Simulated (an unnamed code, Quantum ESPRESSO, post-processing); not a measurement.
Computed results, one entry a study.

### In chain with one bond drawn out by 2.0 Å: ballistic transmission

The cell holds 10 atoms: 10 In. Its edges and angles: a = 7.500 Å, b = 7.500 Å, c = 31.500 Å, α = 90.0°, β = 90.0°, γ = 90.0°. Regions: left lead, 5 atoms (5 In); right lead, 5 atoms (5 In). Vacuum lies along a and b. The structure is stacked along c, and the current runs across the ab planes.

```xyz
10
Lattice="7.5000 0.0000 0.0000 0.0000 7.5000 0.0000 0.0000 0.0000 31.5000" Properties=species:S:1:pos:R:3
In    3.7500    3.7500    0.0000
In    3.7500    3.7500    2.9500
In    3.7500    3.7500    5.9000
In    3.7500    3.7500    8.8500
In    3.7500    3.7500   11.8000
In    3.7500    3.7500   16.7500
In    3.7500    3.7500   19.7000
In    3.7500    3.7500   22.6500
In    3.7500    3.7500   25.6000
In    3.7500    3.7500   28.5500
```

```
method                                                     : plane-wave DFT, LDA, GBRV ultrasoft pseudopotentials (and 3 further levels or steps)
program                                                    : Quantum ESPRESSO 7.5, the unnamed code and post-processing
settings of one run                                        : cutoff 34 Ry, smearing, Marzari-Vanderbilt smearing, smearing width 0.01 Ry, SCF threshold 1.00e-7 Ry, gbrv-lda-1.5 potentials, 1×1×3 k-mesh, mpi ranks 4, pools 1, omp threads 1
notes                                                      : The geometry is as built, not relaxed, and the leads are short.
conductance from T at the Fermi level, a cell (G₀ = 2e²/h) : 0.505 G₀
lead channels per spin                                     : 3.00
the same conductance by unnamed                            : 0.412 G₀
```

The junction conducts 0.505 G₀ a cell at the Fermi level (LDA, GBRV ultrasoft). At the Fermi level the junction passes 17 % of what the leads offer.

Measured cost of this study's runs, whether or not they are used above (LDA, In, 10 atoms), on shared hosts:

| program | run | k-mesh | cutoff | hardware | wall time |
| --- | --- | --- | --- | --- | --- |
| unnamed code | SCF and transmission | 1×1×4 | 420 eV | 4 threads of Arm Neoverse V2 | 23 s |

Each time is that of one step. Some steps read the files of earlier runs, which need not all be listed here.

[Logs are printed without paths, hosts, clocks, repeated set-up lines and the standing remarks that a program may print on its own settings, such as how far it seeks lower states.]

[Hosts, paths, dates, database ids (printed as entryN), source tags and the programs' standing remarks are cut or masked in the printed files.]

[Maps of the electrostatic potential energy from the unnamed code leave out the sawtooth potential of an applied field or a dipole correction, so their vacuum need not be flat; planar profiles and work functions include it.]
